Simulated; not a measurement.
**Slab bands of 1T-HfTe2, 2 layers**

Wanted: the bands of 1T-HfTe2, 2 layers, and its levels against the vacuum.

Main program and level: unnamed code; plane-wave DFT, LDA, built-in PAW, in the first sound run; inputs show where later runs differ.

### Step 1. The structure

The cell holds 6 atoms: 4 Te and 2 Hf. Cell: a = 3.970 Å, b = 3.970 Å, c = 28.886 Å, α = 90.0°, β = 90.0°, γ = 120.0°. Regions: layer 1: 1T-HfTe2, 3 atoms (2 Te and 1 Hf); layer 2: 1T-HfTe2, 3 atoms (2 Te and 1 Hf). Vacuum lies along c.

### Step 2. Relaxing the slab

The structure is relaxed first, because levels and dipoles at a surface follow the positions of the outer atoms.

input.yaml reads:

```yaml
crystal:
  lattice:
    - [3.97, 0.0, 0.0]
    - [-1.985, 3.438120853, 0.0]
    - [0.0, 0.0, 28.8862946599]
  atoms:
    - { symbol: Te, position: [0.6666666667, 0.3333333333, 0.3115664403] }
    - { symbol: Hf, position: [0.0, 0.0, 0.3772229631] }
    - { symbol: Te, position: [0.3333333333, 0.6666666667, 0.4428794859] }
    - { symbol: Te, position: [0.6666666667, 0.3333333333, 0.5571205141] }
    - { symbol: Hf, position: [0.0, 0.0, 0.6227770369] }
    - { symbol: Te, position: [0.3333333333, 0.6666666667, 0.6884335597] }
kpoints:
  mp_grid: { grid: [12, 12, 1] }
hamiltonian:
  xc: lda
scf:
  occupations: { method: fermi_dirac, width: 0.1 }
  convergence: { dr2_threshold: 1.0e-08 }
efield:
  axis: 3
  dipole_correction: true
  ramp_position: 0.97
  ramp_width: 0.06
relax:
  f_tol: 0.01
  max_steps: 60
output:
  write_potential: true
  write_density: true
  volumetric_format: npy
```

On the command line:

```sh
dft run input.yaml --threads 4 --pin off --max-ram 6144MiB --backend cpu --events-out ev --progress --plain --runs-dir out
```

Numbers of over 12 decimals in the logs are rounded to 6 here.

Log:

```text
Engine: dft, aarch64-unknown-linux-gnu
Pseudopotentials: kind: paw
Pseudopotential: Te, paw, valence charge 16, recommended cutoff 420 eV (normal), Te.paw
Pseudopotential: Hf, paw, valence charge 26, recommended cutoff 420 eV (normal), Hf.paw
Functional definition: SPW92
  exchange = slater_x
  correlation = pw_c
Crystal: 6 atoms, lattice volume = 394.279 Å³
Basis set: ecut = 420 eV, 7777 PW (Γ)
Bands: 70, of which v1, the nominal top of the filled ones, is band 58 counted from 1 (57 counted from 0)
Symmetry: 6 space group operations
k-points: 19 of 144 (time reversal used)
Non-local potential: Te, projectors of the file, l = 0: 2, l = 1: 2, l = 2: 2, l = 3: 2
Non-local potential: Hf, projectors of the file, l = 0: 3, l = 1: 2, l = 2: 2, l = 3: 3
PAW form: soft (Blöchl's): semilocal exchange-correlation on the pseudo side does not see the compensation charge
PAW frozen core: Te, regenerated for the run's functional, and the local potential with it (the file was generated under x = pbe(κ = 0.804, μ = 0.219515), c = pbe(β = 0.066725))
PAW frozen core: Hf, regenerated for the run's functional, and the local potential with it (the file was generated under x = pbe(κ = 0.804, μ = 0.219515), c = pbe(β = 0.066725))
PAW one-centre angular grid: Te, 590 points (default); XC on 64 Gauss nodes
PAW one-centre angular grid: Hf, 590 points (default); XC on 64 Gauss nodes
Initial density: superposition of atomic densities (neutral atoms: chi_scale 0, normalization atom), corrected by the library's trained network
Initial wavefunctions: pseudopotential atomic-orbital guess
Functional: x = slater, c = lda
SCF iter   1: F=—  HF=-58266.482623 eV  |F-HF|=—  |Δ(HF+E_count)|=         —  Δρ=3.26e-3  dr2=3.61e-2  ethr=1.77e-3  p=0.000 e·Å  D=1.14e-13 V/Å  ΔV_dip=-0.00 eV  dr2_dipole=2.00e-7  V_vac-E_F(+/−)=5.04/5.04 eV  ⟨swp⟩=8.5  Hψ=5242  notcnv=0  defer=3
efield: sawtooth ramp at fractional position 0.9700 (set: `efield.ramp_position`, or a place that a band, a saddle search or an elastic batch's reference lends), width 0.0600; the density the first Hamiltonian is built on has a dipole p = 0.000 e·Å; the dipole correction subtracts the counter field D = 1.14e-13 V/Å, which shifts the + side's vacuum level by -0.00 eV against the − side's; the planar-averaged density in the ramp window peaks in size at 1.8e-6 e/Å³
preconditioner: auto → LDOS  [metal: Δε(μ)=0.049 eV  Ē_g=11.217 eV  σ=0.100 eV  W_gap=0.12  n_scr=86 (ndim 8)  ℏωp=14.5 eV  f_vac=0.513  D(μ)=1.63/eV (n_scr^D=6)  β→1.0]
SCF iter   2: F=—  HF=-58266.480202 eV  |F-HF|=—  |Δ(HF+E_count)|=   2.42e-3  Δρ=1.56e-3  dr2=2.20e-2  ethr=3.11e-5  p=-0.000 e·Å  D=-4.96e-5 V/Å  ΔV_dip=0.00 eV  dr2_dipole=7.45e-7  V_vac-E_F(+/−)=4.99/4.99 eV  ⟨swp⟩=2.0  Hψ=2792  notcnv=0  defer=24
SCF iter   3: F=—  HF=-58266.474484 eV  |F-HF|=—  |Δ(HF+E_count)|=   5.72e-3  Δρ=6.29e-4  dr2=5.96e-3  ethr=1.90e-5  p=0.000 e·Å  D=1.57e-5 V/Å  ΔV_dip=-0.00 eV  dr2_dipole=1.41e-8  V_vac-E_F(+/−)=5.03/5.03 eV  ⟨swp⟩=2.0  Hψ=2368  notcnv=0  defer=24
SCF iter   4: F=—  HF=-58266.473402 eV  |F-HF|=—  |Δ(HF+E_count)|=   1.08e-3  Δρ=2.13e-4  dr2=2.96e-4  ethr=5.13e-6  p=0.000 e·Å  D=8.51e-7 V/Å  ΔV_dip=-0.00 eV  dr2_dipole=1.24e-9  V_vac-E_F(+/−)=5.00/5.00 eV  ⟨swp⟩=2.0  Hψ=1870  notcnv=0  defer=24
SCF iter   5: F=—  HF=-58266.473286 eV  |F-HF|=—  |Δ(HF+E_count)|=   1.16e-4  Δρ=4.92e-5  dr2=1.77e-5  ethr=2.55e-7  p=-0.000 e·Å  D=-4.81e-8 V/Å  ΔV_dip=0.00 eV  dr2_dipole=3.90e-11  V_vac-E_F(+/−)=5.01/5.01 eV  ⟨swp⟩=2.0  Hψ=2369  notcnv=0  defer=24
SCF iter   6: F=—  HF=-58266.473284 eV  |F-HF|=—  |Δ(HF+E_count)|=   2.24e-6  Δρ=1.61e-5  dr2=7.92e-7  ethr=1.53e-8  p=-0.000 e·Å  D=-4.47e-8 V/Å  ΔV_dip=0.00 eV  dr2_dipole=4.24e-12  V_vac-E_F(+/−)=5.01/5.01 eV  ⟨swp⟩=2.9  Hψ=2523  notcnv=0  defer=24
SCF iter   7: F=—  HF=-58266.473230 eV  |F-HF|=—  |Δ(HF+E_count)|=   5.36e-5  Δρ=4.72e-6  dr2=4.63e-8  ethr=6.83e-10  p=-0.000 e·Å  D=-1.42e-7 V/Å  ΔV_dip=0.00 eV  dr2_dipole=1.80e-15  V_vac-E_F(+/−)=5.01/5.01 eV  ⟨swp⟩=2.0  Hψ=2423  notcnv=0  defer=20
SCF iter   8: F=-58266.473230 eV  HF=-58266.473230 eV  |F-HF|=5.82e-10  |Δ(HF+E_count)|=   6.44e-8  Δρ=9.36e-7  dr2=4.99e-9  ethr=8.62e-12  p=0.000 e·Å  D=6.09e-8 V/Å  ΔV_dip=-0.00 eV  dr2_dipole=7.70e-13  V_vac-E_F(+/−)=5.01/5.01 eV  ⟨swp⟩=9.0  Hψ=8129  notcnv=0
SCF 1 converged in 8 iterations: F = -58266.473230 eV  dr2 = 4.99e-9
  greatest PAW one-centre occupation: 0.999 electrons in one spin orbital (limit 2), on the Te atom at site 5 (counted from 0), in its partial waves of l = 2
relax step   1: F+E_penalty+E_count = -58266.47323022 eV  Δ(F+E_penalty+E_count) = +0.000e0 eV  max|allowed force component| = 1.493e0 eV/Å  Δτ_max = 0.0000 Å  (8 SCF iters, accepted)
Initial density: handed on by an earlier stage of this run
Initial wavefunctions: those handed on with the density
iter 1 solved again at ethr=3.27e-4 eV; its pass at ethr=3.10e-3 eV (dr2=3.79e-1 eV) is discarded
SCF iter   1: F=—  HF=-58267.076896 eV  |F-HF|=—  |Δ(HF+E_count)|=         —  Δρ=5.69e-3  dr2=3.85e-1  ethr=3.27e-4  p=0.000 e·Å  D=6.09e-8 V/Å  ΔV_dip=-0.00 eV  dr2_dipole=1.53e-12  V_vac-E_F(+/−)=5.17/5.17 eV  ⟨swp⟩=1.2  Hψ=4698  notcnv=0  defer=25
efield: sawtooth ramp at fractional position 0.9700 (set: `efield.ramp_position`, or a place that a band, a saddle search or an elastic batch's reference lends), width 0.0600; the density the first Hamiltonian is built on has a dipole p = 0.000 e·Å; the dipole correction subtracts the counter field D = 6.09e-8 V/Å, which shifts the + side's vacuum level by -0.00 eV against the − side's; the planar-averaged density in the ramp window peaks in size at 9.6e-7 e/Å³
preconditioner: auto → LDOS  [metal: Δε(μ)=0.025 eV  Ē_g=11.435 eV  σ=0.100 eV  W_gap=0.06  n_scr=86 (ndim 8)  ℏωp=14.5 eV  f_vac=0.529  D(μ)=1.45/eV (n_scr^D=6)  β→1.0]
SCF iter   2: F=—  HF=-58267.134831 eV  |F-HF|=—  |Δ(HF+E_count)|=   5.79e-2  Δρ=5.61e-3  dr2=7.53e-1  ethr=3.27e-4  p=-0.000 e·Å  D=-2.31e-7 V/Å  ΔV_dip=0.00 eV  dr2_dipole=6.08e-12  V_vac-E_F(+/−)=4.66/4.66 eV  ⟨swp⟩=3.8  Hψ=2173  notcnv=0  defer=25
SCF iter   3: F=—  HF=-58267.009183 eV  |F-HF|=—  |Δ(HF+E_count)|=   1.26e-1  Δρ=9.14e-4  dr2=7.53e-3  ethr=3.27e-4  p=0.000 e·Å  D=2.83e-8 V/Å  ΔV_dip=-0.00 eV  dr2_dipole=7.21e-15  V_vac-E_F(+/−)=5.01/5.01 eV  ⟨swp⟩=3.0  Hψ=1902  notcnv=0  defer=28
[...]
SCF iter   7: F=—  HF=-58267.060965 eV  |F-HF|=—  |Δ(HF+E_count)|=   5.37e-5  Δρ=7.23e-6  dr2=2.18e-7  ethr=2.94e-9  p=0.000 e·Å  D=1.26e-8 V/Å  ΔV_dip=-0.00 eV  dr2_dipole=7.67e-14  V_vac-E_F(+/−)=5.08/5.08 eV  ⟨swp⟩=2.0  Hψ=2141  notcnv=0  defer=28
SCF iter   8: F=—  HF=-58267.060965 eV  |F-HF|=—  |Δ(HF+E_count)|=   1.83e-7  Δρ=2.67e-6  dr2=4.38e-8  ethr=1.88e-10  p=-0.000 e·Å  D=-1.26e-8 V/Å  ΔV_dip=0.00 eV  dr2_dipole=1.20e-14  V_vac-E_F(+/−)=5.08/5.08 eV  ⟨swp⟩=2.1  Hψ=2382  notcnv=0  defer=28
SCF iter   9: F=-58267.060966 eV  HF=-58267.060966 eV  |F-HF|=3.38e-9  |Δ(HF+E_count)|=   2.95e-8  Δρ=9.15e-7  dr2=1.80e-9  ethr=8.62e-12  p=-0.000 e·Å  D=-1.09e-9 V/Å  ΔV_dip=0.00 eV  dr2_dipole=2.03e-16  V_vac-E_F(+/−)=5.08/5.08 eV  ⟨swp⟩=9.2  Hψ=8212  notcnv=0
SCF 3 converged in 9 iterations: F = -58267.060966 eV  dr2 = 1.80e-9
relax step   3: F+E_penalty+E_count = -58267.06096552 eV  Δ(F+E_penalty+E_count) = -5.341e-2 eV  max|allowed force component| = 4.999e-2 eV/Å  Δτ_max = 0.1930 Å  (9 SCF iters, accepted)
[...]
relax step   4: F+E_penalty+E_count = -58267.06928517 eV  Δ(F+E_penalty+E_count) = -8.320e-3 eV  max|allowed force component| = 3.609e-2 eV/Å  Δτ_max = 0.0424 Å  (8 SCF iters, accepted)
[...]
relax step   5: F+E_penalty+E_count = -58267.06829302 eV  Δ(F+E_penalty+E_count) = +9.921e-4 eV  max|allowed force component| = 1.416e-1 eV/Å  Δτ_max = 0.1706 Å  (8 SCF iters, rejected (line search))
[...]
relax step   6: F+E_penalty+E_count = -58267.07872135 eV  Δ(F+E_penalty+E_count) = -9.436e-3 eV  max|allowed force component| = 1.285e-2 eV/Å  Δτ_max = 0.0853 Å  (8 SCF iters, accepted)
SCF iter   1: F=—  HF=-58267.079093 eV  |F-HF|=—  |Δ(HF+E_count)|=         —  Δρ=5.07e-4  dr2=7.14e-4  ethr=5.92e-6  p=-0.000 e·Å  D=-8.65e-9 V/Å  ΔV_dip=0.00 eV  dr2_dipole=5.47e-14  V_vac-E_F(+/−)=5.09/5.09 eV  ⟨swp⟩=3.5  Hψ=2984  notcnv=0  defer=27
efield: sawtooth ramp at fractional position 0.9700 (set: `efield.ramp_position`, or a place that a band, a saddle search or an elastic batch's reference lends), width 0.0600; the density the first Hamiltonian is built on has a dipole p = -0.000 e·Å; the dipole correction subtracts the counter field D = -8.65e-9 V/Å, which shifts the + side's vacuum level by +0.00 eV against the − side's; the planar-averaged density in the ramp window peaks in size at 2.7e-7 e/Å³
preconditioner: auto → LDOS  [metal: Δε(μ)=0.009 eV  Ē_g=11.438 eV  σ=0.100 eV  W_gap=0.02  n_scr=86 (ndim 8)  ℏωp=14.5 eV  f_vac=0.546  D(μ)=1.30/eV (n_scr^D=6)  β→1.0]
SCF iter   2: F=—  HF=-58267.079018 eV  |F-HF|=—  |Δ(HF+E_count)|=   7.47e-5  Δρ=2.31e-4  dr2=4.07e-4  ethr=6.16e-7  p=-0.000 e·Å  D=-2.70e-9 V/Å  ΔV_dip=0.00 eV  dr2_dipole=7.71e-14  V_vac-E_F(+/−)=5.08/5.08 eV  ⟨swp⟩=2.0  Hψ=2642  notcnv=0  defer=27
SCF iter   3: F=—  HF=-58267.078937 eV  |F-HF|=—  |Δ(HF+E_count)|=   8.14e-5  Δρ=6.92e-5  dr2=7.77e-5  ethr=3.51e-7  p=-0.000 e·Å  D=-1.70e-8 V/Å  ΔV_dip=0.00 eV  dr2_dipole=5.74e-14  V_vac-E_F(+/−)=5.09/5.09 eV  ⟨swp⟩=2.0  Hψ=1988  notcnv=0  defer=27
SCF iter   4: F=—  HF=-58267.078923 eV  |F-HF|=—  |Δ(HF+E_count)|=   1.39e-5  Δρ=2.57e-5  dr2=3.08e-6  ethr=6.70e-8  p=-0.000 e·Å  D=-1.51e-8 V/Å  ΔV_dip=0.00 eV  dr2_dipole=9.55e-15  V_vac-E_F(+/−)=5.09/5.09 eV  ⟨swp⟩=2.0  Hψ=1527  notcnv=0  defer=27
SCF iter   5: F=—  HF=-58267.078871 eV  |F-HF|=—  |Δ(HF+E_count)|=   5.21e-5  Δρ=5.49e-6  dr2=8.38e-8  ethr=2.65e-9  p=-0.000 e·Å  D=-1.14e-8 V/Å  ΔV_dip=0.00 eV  dr2_dipole=1.91e-14  V_vac-E_F(+/−)=5.09/5.09 eV  ⟨swp⟩=2.0  Hψ=2010  notcnv=0  defer=27
SCF iter   6: F=—  HF=-58267.078871 eV  |F-HF|=—  |Δ(HF+E_count)|=   4.23e-8  Δρ=1.91e-6  dr2=2.11e-8  ethr=8.62e-12  p=-0.000 e·Å  D=-6.46e-9 V/Å  ΔV_dip=0.00 eV  dr2_dipole=2.80e-14  V_vac-E_F(+/−)=5.09/5.09 eV  ⟨swp⟩=9.9  Hψ=9251  notcnv=0
SCF iter   7: F=-58267.078871 eV  HF=-58267.078871 eV  |F-HF|=3.38e-9  |Δ(HF+E_count)|=   1.96e-9  Δρ=6.22e-7  dr2=7.05e-10  ethr=8.62e-12  p=-0.000 e·Å  D=-9.23e-10 V/Å  ΔV_dip=0.00 eV  dr2_dipole=1.68e-15  V_vac-E_F(+/−)=5.09/5.09 eV  ⟨swp⟩=8.0  Hψ=7816  notcnv=0
SCF 7 converged in 7 iterations: F = -58267.078871 eV  dr2 = 7.05e-10
relax step   7: F+E_penalty+E_count = -58267.07887100 eV  Δ(F+E_penalty+E_count) = -1.497e-4 eV  max|allowed force component| = 5.630e-3 eV/Å  Δτ_max = 0.0123 Å  (7 SCF iters, accepted)
NSCF: frozen V_eff on 19 k-points
the band table was solved once a step of the walk had ended and its energy, with any forces and stress, was formed, with the checks that follow a solve (6177 applications of the Hamiltonian). They found nothing against the state; the energy, forces and stress were not computed again (output.eigenvalues in the input reference)
WARN: The output density's exchange-correlation potential varies sharply where the density is thin. Do not read a vacuum level from v_tot or v_xc, or from such a field of the output density. On a cell that repeats whose density bears no net charge and no dipole along the vacuum's axis use v_es (v_loc + v_h of the components); under efield.dipole_correction with no amplitude use v_es + v_field, which holds any externa [...]
SCF converged after 7 iterations
Free energy (F): -58267.078871 eV
Harris-Foulkes:  -58267.078871 eV  (|F-HF|=3.38e-9)
Internal energy: -58267.034431 eV  (E = F + TS)
E sigma→0 (E₀):  -58267.056651 eV
Entropy (-TS):   -0.044440 eV (-7.407 meV/atom)
Fermi energy:    2.254974 eV
Dipole field:    D = 0.000000 V/Å  (p = 0.000000 e·Å, saw-weighted, corrected)
Work function:   Φ+ = 5.0869 eV   Φ− = 5.0869 eV
Levels:          The Fermi level and band energies are counted from a zero that moves with the ramp; work functions are not
--- Per-component energies (eV) ---
  E_band       = -2324.538254
  E_kinetic    = 1571.915917
  E_local      = -164636.833895  (includes V_loc(G=0)·N_el)
  E_nonlocal   = -3683.740453
  E_hartree    = 82036.434657
  E_xc         = -1089.297291
  E_vxc        = -951.220189  (∫ρ·V_xc dr)
  E_paw        = -31410.656585  (= ΣΔE_a)
  E_vpaw       = 1302.471669  (= ΣTr[D̂ρ^β])
  E_aug_tail   = -0.000830  (compensation charges beyond the density's cutoff)
  E_efield     = 0.000000  (sawtooth field / dipole correction)
  E_vefield    = -0.000000  (∫n·V_field dr)
  E_ewald      = 58937.514920
  E_core_change = 7.629130  (= ΣΔE_core)
  E_smearing   = -0.044440  (= −TS)
  E_closure    = -0.000000  (closes the sum)
  Σ components = -58267.078871   (vs F -58267.078871, Δ=0.00e0)
--- Forces (eV/Å), atoms counted from 1 ---
  atom   1  Te     0.00000000     0.00000000    -0.00554780
  atom   2  Hf     0.00000000    -0.00000000     0.00039805
  atom   3  Te     0.00000000    -0.00000000     0.00562982
  atom   4  Te     0.00000000     0.00000000    -0.00562984
  atom   5  Hf    -0.00000000     0.00000000    -0.00039819
  atom   6  Te     0.00000000    -0.00000000     0.00554795
  max |Σ_I F_I| component: 1.05e-8 eV/Å
--- Band table (eV; the first three rows and the last of 19) ---
  k-point 0: bands = [... 54 lower, 2.4603, 2.4603, 2.6380, 2.6380, 3.0981, 3.0981, 3.1169, 3.1169, ... 8 higher]
  k-point 1: bands = [... 54 lower, 1.8374, 1.9314, 2.0758, 2.2476, 3.1129, 3.1575, 3.4766, 3.5163, ... 8 higher]
  k-point 2: bands = [... 54 lower, 1.1177, 1.5792, 1.7652, 1.8837, 2.9115, 2.9779, 3.9372, 3.9775, ... 8 higher]
  k-point 18: bands = [... 54 lower, -0.0217, 0.0312, 0.3092, 0.3092, 3.6101, 3.6913, 4.1761, 4.1761, ... 8 higher]
--- Relaxed structure (7 steps of the walk, 6 accepted, 0 SCFs on fresh bases) ---
  F+E_penalty+E_count = -58267.07887100 eV   max|allowed force component| = 5.630e-3 eV/Å
  atoms:
    - { symbol: Te, position: [0.666667, 0.333333, 0.329623] }
    - { symbol: Hf, position: [0, 0, 0.388807] }
    - { symbol: Te, position: [0.333333, 0.666667, 0.448042] }
    - { symbol: Te, position: [0.666667, 0.333333, 0.551958] }
    - { symbol: Hf, position: [0, 0, 0.611193] }
    - { symbol: Te, position: [0.333333, 0.666667, 0.670377] }
```

The job ended after 2.5 min (4 threads of Arm Neoverse N1, shared host; peak memory 1 GiB).

Step by step:

| step | energy less that of the first step (eV) | largest force component (eV/Å) |
| --- | --- | --- |
| 1 | 0.0000 | 1.4926 |
| 2 | -0.5343 | 0.0726 |
| 3 | -0.5877 | 0.0500 |
| 4 | -0.5961 | 0.0361 |
| 5 | -0.5951 | 0.1416 |
| 6 | -0.6055 | 0.0129 |
| 7 | -0.6056 | 0.0056 |

Relaxation step 5 was tried and not accepted.

Forces are held to the 6 operations that the run works with; a distortion that breaks them can't arise in this run.

The atoms that moved most (Å):

| atom | dx | dy | dz | length |
| --- | --- | --- | --- | --- |
| Te6 | 0.000 | 0.000 | -0.522 | 0.522 |
| Te1 | 0.000 | 0.000 | 0.522 | 0.522 |
| Hf2 | 0.000 | 0.000 | 0.335 | 0.335 |
| Hf5 | 0.000 | 0.000 | -0.335 | 0.335 |
| Te3 | 0.000 | 0.000 | 0.149 | 0.149 |
| Te4 | 0.000 | 0.000 | -0.149 | 0.149 |

Final coordinates:

```xyz
6
Lattice="3.9700 0.0000 0.0000 -1.9850 3.4381 0.0000 0.0000 0.0000 28.8863" Properties=species:S:1:pos:R:3
Te    1.9850    1.1460    9.5216
Hf    0.0000    0.0000   11.2312
Te    0.0000    2.2921   12.9423
Te    1.9850    1.1460   15.9440
Hf    0.0000    0.0000   17.6551
Te    0.0000    2.2921   19.3647
```

This step gave:

```
energy at zero smearing   : -58267.0567 eV
work function, upper face : 5.087 eV
```

The relaxation took 7 steps and lowered the energy by 0.61 eV; the largest force on the free atoms ends at 0.0056 eV/Å.

The work function of the upper face is 5.09 eV.

[end of part 1 of 3]

[Logs are printed without paths, hosts, clocks, repeated set-up lines and the standing remarks that a program may print on its own settings, such as how far it seeks lower states.]

[Hosts, paths, dates, database ids (printed as entryN), source tags and the programs' standing remarks are cut or masked in the printed files.]

[Maps of the electrostatic potential energy from the program leave out the sawtooth potential of an applied field or a dipole correction, so their vacuum need not be flat; planar profiles and work functions include it.]
